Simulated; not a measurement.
## (GaSb)2(CuI)2 [001] superlattice, started as zinc blende: phonon inputs changed

Wanted: the effect of changed and faulty phonon settings on (GaSb)2(CuI)2 [001] superlattice, started as zinc blende.

Calculated with an electronic-structure code; DFT PBEsol, scalar-relativistic, plane waves, PAW.

The structure was built from a prototype and need not be the compound's stable phase.

### Step 1. The starting structure

Symmetry: Pmm2, No. 25, orthorhombic system. The conventional cell has a = 4.303 Å, b = 4.357 Å, c = 12.052 Å, α = 90.00°, β = 90.00°, γ = 90.00°. Nearest to Cu lie 2 Sb at 2.51 Å and 2 I at 2.69 Å. Nearest to Cu lie 4 I at 2.56 to 2.62 Å. Ga has 2 Sb at 2.61 Å and 2 I at 2.83 Å nearest. Nearest to Ga lie 4 Sb at 2.61 to 2.70 Å. I has 4 Cu at 2.56 to 2.69 Å nearest. Nearest to I lie 2 Cu at 2.62 Å and 2 Ga at 2.83 Å. Farther neighbours and most contacts between anions are not listed.

### Step 2. Zone-centre response

The cell comes from relaxations at this level that are not shown. The zone centre is the only wavevector solved here; it holds the modes that light can see, as far as symmetry allows. No field response is asked, since the mesh shows no gap.

File input.yaml:

```yaml
crystal:
  lattice:
    - [3.0426721931, 3.0426721931, 0.0]
    - [-3.0810272933, 3.0810272933, 0.0]
    - [0.0, 0.0, 12.0515934325]
  atoms:
    - { symbol: Cu, position: [0.0, 0.0, 0.4902586642] }
    - { symbol: Cu, position: [0.5, 0.5, 0.7360088265] }
    - { symbol: Ga, position: [0.0, 0.0, 0.0090984255] }
    - { symbol: Ga, position: [0.5, 0.5, 0.2633571421] }
    - { symbol: I, position: [0.5, 0.0, 0.6236895614] }
    - { symbol: I, position: [0.0, 0.5, 0.8598111458] }
    - { symbol: Sb, position: [0.5, 0.0, 0.1313659993] }
    - { symbol: Sb, position: [0.0, 0.5, 0.3864102352] }
kpoints:
  mp_grid: { grid: [8, 8, 4] }
hamiltonian:
  xc: pbesol
scf:
  occupations: { method: methfessel_paxton, width: 0.2 }
output:
  eigenvalues: true
phonons:
  method: dfpt
```

The run is started by

```
$ dft run input.yaml --threads 8 --pin off --max-ram 14336MiB --backend cpu --events-out ev --progress --plain --runs-dir out
```

Numbers of over 12 decimals in the logs are rounded to 6 here.

The program printed:

```text
zone centre: on kpoints.mp_grid the ground state, and the responses unless they are solved on pairs of k-points, stand on 102 of the mesh's 256 k-points, reduced under 2 symmetry operations, with k and −k counted as one. Each operation leaves every solved displacement unchanged or reverses it
Engine: dft, x86_64-unknown-linux-gnu
Pseudopotentials: kind: paw
Pseudopotential: Cu, paw, valence charge 19, recommended cutoff 420 eV (normal), Cu.paw
Pseudopotential: Ga, paw, valence charge 13, recommended cutoff 420 eV (normal), Ga.paw
Pseudopotential: I, paw, valence charge 17, recommended cutoff 420 eV (normal), I.paw
Pseudopotential: Sb, paw, valence charge 15, recommended cutoff 420 eV (normal), Sb.paw
Functional definition: PBEsol
  exchange = pbesol_x
  correlation = pbesol_c
Crystal: 8 atoms, lattice volume = 225.957 Å³
Basis set: ecut = 420 eV, 4405 PW (Γ), exchange–correlation on 60×60×162 points (8 copies of the dense FFT grid, shifted against one another)
Bands: 77, of which v1, the nominal top of the filled ones, is band 64 counted from 1 (63 counted from 0)
Symmetry: 4 space group operations
k-points: 102 of 256 (irreducible under 2 space group operations, time reversal used)
Non-local potential: Cu, projectors of the file, l = 0: 3, l = 1: 2, l = 2: 3, l = 3: 1
Non-local potential: Ga, projectors of the file, l = 0: 2, l = 1: 2, l = 2: 3, l = 3: 1
Non-local potential: I, projectors of the file, l = 0: 2, l = 1: 2, l = 2: 2, l = 3: 2
Non-local potential: Sb, projectors of the file, l = 0: 2, l = 1: 2, l = 2: 2, l = 3: 2
PAW form: soft (Blöchl's): semilocal exchange-correlation on the pseudo side does not see the compensation charge
PAW frozen core: Cu, regenerated for the run's functional, and the local potential with it (the file was generated under x = pbe(κ = 0.804, μ = 0.219515), c = pbe(β = 0.066725))
PAW frozen core: Ga, regenerated for the run's functional, and the local potential with it (the file was generated under x = pbe(κ = 0.804, μ = 0.219515), c = pbe(β = 0.066725))
PAW frozen core: I, regenerated for the run's functional, and the local potential with it (the file was generated under x = pbe(κ = 0.804, μ = 0.219515), c = pbe(β = 0.066725))
PAW frozen core: Sb, regenerated for the run's functional, and the local potential with it (the file was generated under x = pbe(κ = 0.804, μ = 0.219515), c = pbe(β = 0.066725))
PAW one-centre angular grid: Cu, 590 points (default); XC on 64 Gauss nodes
PAW one-centre angular grid: Ga, 590 points (default); XC on 64 Gauss nodes
PAW one-centre angular grid: I, 590 points (default); XC on 64 Gauss nodes
PAW one-centre angular grid: Sb, 590 points (default); XC on 64 Gauss nodes
Initial density: superposition of atomic densities (neutral atoms: chi_scale 0, normalization atom), corrected by the library's trained network
Initial wavefunctions: pseudopotential atomic-orbital guess
Functional: x = pbesol(κ = 0.804, μ = 0.123457), c = pbesol(β = 0.046)
SCF iter   1: F=—  HF=-48344.609327 eV  |F-HF|=—  |Δ(HF+E_count)|=         —  Δρ=5.77e-3  dr2=1.03e-1  ethr=1.77e-3  ⟨swp⟩=7.4  Hψ=31335  notcnv=0
preconditioner: auto → LDOS  [metal: Δε(μ)=0.006 eV  Ē_g=11.090 eV  σ=0.200 eV  W_gap=0.02  n_scr=56 (ndim 8)  ℏωp=21.0 eV  f_vac=0.125  D(μ)=1.56/eV (n_scr^D=4)  β→1.0]
SCF iter   2: F=—  HF=-48344.675128 eV  |F-HF|=—  |Δ(HF+E_count)|=   6.58e-2  S|Δr|=    0.00e0  Δρ=1.54e-2  dr2=3.51e-1  ethr=8.07e-5  ⟨swp⟩=2.0  Hψ=16388  notcnv=0  defer=459
SCF iter   3: F=—  HF=-48344.605648 eV  |F-HF|=—  |Δ(HF+E_count)|=   6.95e-2  S|Δr|=    0.00e0  Δρ=7.18e-3  dr2=8.91e-2  ethr=8.07e-5  ⟨swp⟩=2.3  Hψ=14735  notcnv=0  defer=459
SCF iter   4: F=—  HF=-48344.588660 eV  |F-HF|=—  |Δ(HF+E_count)|=   1.70e-2  S|Δr|=    0.00e0  Δρ=1.68e-3  dr2=4.47e-3  ethr=6.96e-5  ⟨swp⟩=2.0  Hψ=10372  notcnv=0  defer=1
SCF iter   5: F=—  HF=-48344.587902 eV  |F-HF|=—  |Δ(HF+E_count)|=   7.58e-4  S|Δr|=    0.00e0  Δρ=4.75e-4  dr2=3.53e-4  ethr=3.49e-6  ⟨swp⟩=2.0  Hψ=13388  notcnv=0  defer=1
SCF iter   6: F=—  HF=-48344.587853 eV  |F-HF|=—  |Δ(HF+E_count)|=   4.84e-5  S|Δr|=    0.00e0  Δρ=1.17e-4  dr2=4.23e-5  ethr=2.76e-7  ⟨swp⟩=2.2  Hψ=10189  notcnv=0  defer=1
SCF iter   7: F=—  HF=-48344.587847 eV  |F-HF|=—  |Δ(HF+E_count)|=   6.10e-6  S|Δr|=    0.00e0  Δρ=2.90e-5  dr2=3.72e-6  ethr=3.30e-8  ⟨swp⟩=2.0  Hψ=11021  notcnv=0  defer=1
SCF iter   8: F=—  HF=-48344.587892 eV  |F-HF|=—  |Δ(HF+E_count)|=   4.49e-5  S|Δr|=    0.00e0  Δρ=1.12e-5  dr2=5.07e-7  ethr=2.91e-9  ⟨swp⟩=2.0  Hψ=11053  notcnv=0  defer=1
SCF iter   9: F=—  HF=-48344.587892 eV  |F-HF|=—  |Δ(HF+E_count)|=   1.36e-7  S|Δr|=    0.00e0  Δρ=4.39e-6  dr2=1.16e-7  ethr=3.96e-10  ⟨swp⟩=2.0  Hψ=11575  notcnv=0  defer=1
SCF iter  10: F=—  HF=-48344.587892 eV  |F-HF|=—  |Δ(HF+E_count)|=   6.70e-9  S|Δr|=    0.00e0  Δρ=1.87e-6  dr2=7.97e-9  ethr=9.08e-11  ⟨swp⟩=2.0  Hψ=11548  notcnv=0  defer=1
SCF iter  11: F=—  HF=-48344.587892 eV  |F-HF|=—  |Δ(HF+E_count)|=   2.18e-9  S|Δr|=    0.00e0  Δρ=7.19e-7  dr2=1.07e-9  ethr=6.23e-12  ⟨swp⟩=2.1  Hψ=10687  notcnv=0  defer=1
SCF iter  12: F=—  HF=-48344.587892 eV  |F-HF|=—  |Δ(HF+E_count)|=  2.18e-10  S|Δr|=    0.00e0  Δρ=3.44e-7  dr2=2.28e-10  ethr=1.00e-12  ⟨swp⟩=2.0  Hψ=11148  notcnv=0  defer=1
SCF iter  13: F=—  HF=-48344.587892 eV  |F-HF|=—  |Δ(HF+E_count)|=  1.46e-11  S|Δr|=    0.00e0  Δρ=7.41e-8  dr2=2.18e-11  ethr=1.00e-12  ⟨swp⟩=2.0  Hψ=7835  notcnv=0  defer=1
SCF iter  14: F=-48344.587892 eV  HF=-48344.587892 eV  |F-HF|=7.28e-12  |Δ(HF+E_count)|=    0.00e0  S|Δr|=    0.00e0  Δρ=7.57e-8  dr2=9.35e-12  ethr=1.00e-12  ⟨swp⟩=13.1  Hψ=45427  notcnv=0
SCF 1 converged in 14 iterations: F = -48344.587892 eV  dr2 = 9.35e-12
  greatest PAW one-centre occupation: 1.000 electrons in one spin orbital (limit 2), on the Cu atom at site 1 (counted from 0), in its partial waves of l = 0
DFPT response loops at Γ: preconditioner auto → Kerker (q_TF=auto, 2.482 Å⁻¹) (partly filled bands, converged f_vac=0.117); β = 1.00, the filter's whole step (`scf.mixing.beta` (0.50) is not read by the response loops under this deck's `scf.mixing.preconditioner`; to damp them name `kerker` or `kerker_dos`, under which they read `scf.mixing.beta`, and type it under 1.00, their step now; both keys bind the ground state too); Broyden in place of MSR1
SCF converged after 14 iterations
Stability not checked: this state was not tested for a lower state beside it, because cold or Methfessel-Paxton smearing, or corrected tetrahedra, fill the levels in a way that the test cannot read (fill_not_monotonic; see scf.lower_state_search)
Free energy (F): -48344.587892 eV
Harris-Foulkes:  -48344.587892 eV  (|F-HF|=7.28e-12)
Internal energy: -48344.593405 eV  (E = F + TS)
E sigma→0 (E₀):  -48344.589271 eV
Entropy (-TS):   0.005513 eV (0.689 meV/atom)
Fermi energy:    8.363590 eV
--- Per-component energies (eV) ---
  E_band       = -2287.301043
  E_kinetic    = 1626.322953
  E_local      = -24216.472988  (includes V_loc(G=0)·N_el)
  E_nonlocal   = 2204.587974
  E_hartree    = 11232.007118
  E_xc         = -840.379584
  E_vxc        = -791.699510  (∫ρ·V_xc dr)
  E_paw        = -25640.426543  (= ΣΔE_a)
  E_vpaw       = -3574.054374  (= ΣTr[D̂ρ^β])
  E_aug_tail   = 0.000311  (compensation charges beyond the density's cutoff)
  E_ewald      = -12713.859004
  E_core_change = 3.626358  (= ΣΔE_core)
  E_smearing   = 0.005513  (= −TS)
  E_closure    = -0.000000  (closes the sum)
  Σ components = -48344.587892   (vs F -48344.587892, Δ=0.00e0)
--- Band table (eV; the first three rows and the last of 102) ---
  k-point 0: bands = [... 60 lower, 6.5277, 7.4402, 7.7620, 8.1477, 8.5755, 8.9509, 9.2442, 10.0802, ... 9 higher]
  k-point 1: bands = [... 60 lower, 6.7723, 7.0993, 7.6698, 8.4453, 8.4895, 8.9604, 9.3018, 10.0169, ... 9 higher]
  k-point 2: bands = [... 60 lower, 6.7578, 6.9536, 7.5500, 8.4052, 8.6255, 8.9739, 9.4502, 9.9516, ... 9 higher]
  k-point 101: bands = [... 60 lower, 6.0935, 6.1773, 6.2046, 6.5126, 8.6663, 9.3130, 10.0895, 10.1135, ... 9 higher]
--- Phonons (Γ-DFPT): 16 representative perturbations + reference, on 102 of 256 k-points (Σ response iterations 56) ---
  k mesh reduced under 2 symmetry operations, with k and −k counted as one. Each operation leaves every solved displacement unchanged or reverses it
  ASR residual: 1.212e-4 → 0.000e0 eV/Å²; symmetrization residual: 3.092e-5 eV/Å²
  ASR residual per site (eV/Å²): 5.96e-5 6.75e-5 4.74e-5 6.22e-5 2.62e-5 4.07e-5 1.21e-4 9.92e-5
  Γ frequencies (cm⁻¹): 0.00 0.00 0.00 31.59 34.38 39.16 45.31 47.81 49.13 73.66 85.46 99.68 117.74 120.59 121.25 135.30 147.58 163.44 182.88 192.29 205.86 207.69 219.91 231.41
  non-analytic LO–TO correction: not included (Born effective charges unavailable; polar crystals: no LO–TO splitting at Γ)
```

Wall time 6 min (8 threads of Intel Xeon Platinum 8488C (Sapphire Rapids), shared host); peak memory 5.7 GiB; 45 min of CPU time.

This step gave:

- volume per atom: 28.24 Å³
- gap on the k-mesh: 0 eV
- sum-rule residual before enforcement: 1.21e-4 eV/Å²
- point group: mm2
- highest optical mode at the zone centre (no LO-TO term): 231.4 cm⁻¹
- lowest optical zone-centre mode: 31.59 cm⁻¹

Patterns of degenerate modes are one choice out of their space. Modes at Γ, with each element's share of the kinetic energy:

```tsv
mode	frequency (cm⁻¹)	symmetry	Cu %	Ga %	I %	Sb %
1	0.0	acoustic	17	18	33	32
2	0.0	acoustic	17	18	33	32
3	0.0	acoustic	17	18	33	32
4	31.6	B2	10	29	25	37
5	34.4	B1	15	24	20	40
6	39.2	B1	28	17	30	26
7	45.3	B2	19	18	30	32
8	47.8	B1	32	18	25	25
9	49.1	B2	30	14	34	21
10	73.7	A1	21	13	39	27
11	85.5	A1	21	14	40	25
12	99.7	B1	55	0	45	0
13	117.7	B2	2	61	37	0
14	120.6	B1	53	0	47	0
15	121.2	A1	26	3	45	26
16	135.3	A1	58	0	40	2
17	147.6	A1	56	14	0	30
18	163.4	B2	59	0	41	0
19	182.9	B2	0	59	0	41
20	192.3	A1	0	70	3	27
21	205.9	A1	1	67	0	31
22	207.7	B2	63	0	0	37
23	219.9	B1	0	60	0	40
24	231.4	B1	0	62	0	38
```

Displacements in mode 4 (31.6 cm⁻¹), the largest set to 1:
```
Cu1  0.04 -0.04  0.00
Cu2 -0.62  0.62  0.00
Ga3 -0.21  0.21  0.00
Ga4  1.00 -1.00  0.00
I5  -0.57  0.57  0.00
I6  -0.41  0.41  0.00
Sb7  0.88 -0.88  0.00
Sb8  0.00  0.00  0.00
```

Displacements in mode 11 (85.5 cm⁻¹), the largest set to 1:
```
Cu1  0.00  0.00 -1.00
Cu2  0.00  0.00 -0.30
Ga3  0.00  0.00  0.82
Ga4  0.00  0.00 -0.10
I5   0.00  0.00 -0.62
I6   0.00  0.00  0.81
Sb7  0.00  0.00  0.62
Sb8  0.00  0.00 -0.55
```

Before it was imposed, the acoustic sum rule was missed by 1.2e-4 eV/Å². Small misses are needed for a sound result but don't prove that mesh and cutoff are converged. The lowest optical mode is real, 31.6 cm⁻¹.

### Step 3. Test: field response on

The change under test: field response on. The response to a static field needs a gap. Against the base run the input also has a cap on SCF iterations.

input.yaml: that of step 2 with these lines changed.

```diff
@@ -20,2 +20,3 @@
   occupations: { method: methfessel_paxton, width: 0.2 }
+  max_iter: 80
 output:
@@ -24 +25,3 @@
   method: dfpt
+  dielectric: true
+  rigid_motions: translations
```

The program printed:

```text
Engine: dft, x86_64-unknown-linux-gnu
Pseudopotentials: kind: paw
Pseudopotential: Cu, paw, valence charge 19, recommended cutoff 420 eV (normal), Cu.paw
Pseudopotential: Ga, paw, valence charge 13, recommended cutoff 420 eV (normal), Ga.paw
Pseudopotential: I, paw, valence charge 17, recommended cutoff 420 eV (normal), I.paw
Pseudopotential: Sb, paw, valence charge 15, recommended cutoff 420 eV (normal), Sb.paw
Functional definition: PBEsol
  exchange = pbesol_x
  correlation = pbesol_c
Crystal: 8 atoms, lattice volume = 225.957 Å³
Basis set: ecut = 420 eV, 4405 PW (Γ), exchange–correlation on 60×60×162 points (8 copies of the dense FFT grid, shifted against one another)
Bands: 77, of which v1, the nominal top of the filled ones, is band 64 counted from 1 (63 counted from 0)
Symmetry: 4 space group operations
k-points: 132 of 256 (irreducible under 1 space group operation, time reversal used)
Non-local potential: Cu, projectors of the file, l = 0: 3, l = 1: 2, l = 2: 3, l = 3: 1
Non-local potential: Ga, projectors of the file, l = 0: 2, l = 1: 2, l = 2: 3, l = 3: 1
Non-local potential: I, projectors of the file, l = 0: 2, l = 1: 2, l = 2: 2, l = 3: 2
Non-local potential: Sb, projectors of the file, l = 0: 2, l = 1: 2, l = 2: 2, l = 3: 2
PAW form: soft (Blöchl's): semilocal exchange-correlation on the pseudo side does not see the compensation charge
PAW frozen core: Cu, regenerated for the run's functional, and the local potential with it (the file was generated under x = pbe(κ = 0.804, μ = 0.219515), c = pbe(β = 0.066725))
PAW frozen core: Ga, regenerated for the run's functional, and the local potential with it (the file was generated under x = pbe(κ = 0.804, μ = 0.219515), c = pbe(β = 0.066725))
PAW frozen core: I, regenerated for the run's functional, and the local potential with it (the file was generated under x = pbe(κ = 0.804, μ = 0.219515), c = pbe(β = 0.066725))
PAW frozen core: Sb, regenerated for the run's functional, and the local potential with it (the file was generated under x = pbe(κ = 0.804, μ = 0.219515), c = pbe(β = 0.066725))
PAW one-centre angular grid: Cu, 590 points (default); XC on 64 Gauss nodes
PAW one-centre angular grid: Ga, 590 points (default); XC on 64 Gauss nodes
PAW one-centre angular grid: I, 590 points (default); XC on 64 Gauss nodes
PAW one-centre angular grid: Sb, 590 points (default); XC on 64 Gauss nodes
Initial density: superposition of atomic densities (neutral atoms: chi_scale 0, normalization atom), corrected by the library's trained network
Initial wavefunctions: pseudopotential atomic-orbital guess
Functional: x = pbesol(κ = 0.804, μ = 0.123457), c = pbesol(β = 0.046)
SCF iter   1: F=—  HF=-48344.609327 eV  |F-HF|=—  |Δ(HF+E_count)|=         —  Δρ=5.77e-3  dr2=1.03e-1  ethr=1.77e-3  ⟨swp⟩=7.4  Hψ=40511  notcnv=0
[...]
SCF iter   7: F=—  HF=-48344.587849 eV  |F-HF|=—  |Δ(HF+E_count)|=   4.36e-6  S|Δr|=    0.00e0  Δρ=2.90e-5  dr2=3.72e-6  ethr=3.31e-8  ⟨swp⟩=2.0  Hψ=14272  notcnv=0  defer=1
SCF iter   8: F=—  HF=-48344.587892 eV  |F-HF|=—  |Δ(HF+E_count)|=   4.29e-5  S|Δr|=    0.00e0  Δρ=1.12e-5  dr2=5.08e-7  ethr=2.91e-9  ⟨swp⟩=2.0  Hψ=14304  notcnv=0  defer=1
SCF iter   9: F=—  HF=-48344.587892 eV  |F-HF|=—  |Δ(HF+E_count)|=   1.36e-7  S|Δr|=    0.00e0  Δρ=4.39e-6  dr2=1.16e-7  ethr=3.97e-10  ⟨swp⟩=2.0  Hψ=15022  notcnv=0  defer=1
SCF iter  10: F=—  HF=-48344.587892 eV  |F-HF|=—  |Δ(HF+E_count)|=   6.59e-9  S|Δr|=    0.00e0  Δρ=1.87e-6  dr2=7.97e-9  ethr=9.09e-11  ⟨swp⟩=2.0  Hψ=14811  notcnv=0  defer=1
SCF iter  11: F=—  HF=-48344.587892 eV  |F-HF|=—  |Δ(HF+E_count)|=   2.20e-9  S|Δr|=    0.00e0  Δρ=7.20e-7  dr2=1.08e-9  ethr=6.23e-12  ⟨swp⟩=2.1  Hψ=13739  notcnv=0  defer=1
SCF iter  12: F=—  HF=-48344.587892 eV  |F-HF|=—  |Δ(HF+E_count)|=  2.18e-10  S|Δr|=    0.00e0  Δρ=3.45e-7  dr2=2.28e-10  ethr=1.00e-12  ⟨swp⟩=2.0  Hψ=14282  notcnv=0  defer=1
SCF iter  13: F=-48344.587892 eV  HF=-48344.587892 eV  |F-HF|=7.28e-12  |Δ(HF+E_count)|=  2.91e-11  S|Δr|=    0.00e0  Δρ=7.46e-8  dr2=2.15e-11  ethr=1.00e-12  ⟨swp⟩=13.5  Hψ=63762  notcnv=0
SCF 1 converged in 13 iterations: F = -48344.587892 eV  dr2 = 2.15e-11
[...]
Step failed. What follows is not a result of the run: it is the report of the last solve that finished, which converged after 13 SCF iterations.
Free energy (F): -48344.587892 eV
Harris-Foulkes:  -48344.587892 eV  (|F-HF|=7.28e-12)
Internal energy: -48344.593405 eV  (E = F + TS)
E sigma→0 (E₀):  -48344.589271 eV
Entropy (-TS):   0.005513 eV (0.689 meV/atom)
Fermi energy:    8.363589 eV
--- Per-component energies (eV) ---
  E_band       = -2287.301258
  E_kinetic    = 1626.322937
  E_local      = -24216.473470  (includes V_loc(G=0)·N_el)
  E_nonlocal   = 2204.588018
  E_hartree    = 11232.007538
  E_xc         = -840.379573
  E_vxc        = -791.699495  (∫ρ·V_xc dr)
  E_paw        = -25640.426519  (= ΣΔE_a)
  E_vpaw       = -3574.054406  (= ΣTr[D̂ρ^β])
  E_aug_tail   = 0.000311  (compensation charges beyond the density's cutoff)
  E_ewald      = -12713.859004
  E_core_change = 3.626358  (= ΣΔE_core)
  E_smearing   = 0.005513  (= −TS)
  E_closure    = -0.000000  (closes the sum)
  Σ components = -48344.587892   (vs F -48344.587892, Δ=0.00e0)
--- Band table (eV; the first three rows and the last of 132) ---
  k-point 0: bands = [... 60 lower, 6.5277, 7.4402, 7.7620, 8.1477, 8.5755, 8.9509, 9.2442, 10.0802, ... 9 higher]
  k-point 1: bands = [... 60 lower, 6.7723, 7.0993, 7.6698, 8.4453, 8.4895, 8.9604, 9.3018, 10.0169, ... 9 higher]
  k-point 2: bands = [... 60 lower, 6.7578, 6.9536, 7.5500, 8.4052, 8.6255, 8.9739, 9.4502, 9.9516, ... 9 higher]
  k-point 131: bands = [... 60 lower, 6.0935, 6.1773, 6.2046, 6.5126, 8.6663, 9.3130, 10.0895, 10.1135, ... 9 higher]
End of that report.
Error: Γ-DFPT ε∞ and Z* are undefined for a ground state with partly filled bands, as here, since free carriers in a crystal screen a static homogeneous field. In a gapped crystal the cause is smearing tails, as with the default Fermi–Dirac width of 0.1 eV at gaps under some 2 eV. If the crystal has a gap, set `scf.occupations.method: fixed`, or, in a phonon run without `phonons.dynamical_quadrupoles`, leave `phonons [...]
```

It took 30 s on 8 threads; peak memory 2.1 GiB.

The run ended with an error after its SCF cycle had converged; no result of it is taken.

The fault put into the input: a field response asked of a metal.

(Part 1 of 2 ends here.)

[Logs are printed without paths, hosts, clocks, repeated set-up lines and the standing remarks that a program may print on its own settings, such as how far it seeks lower states.]

[Hosts, paths, dates, database ids (printed as entryN), source tags and the programs' standing remarks are cut or masked in the printed files.]
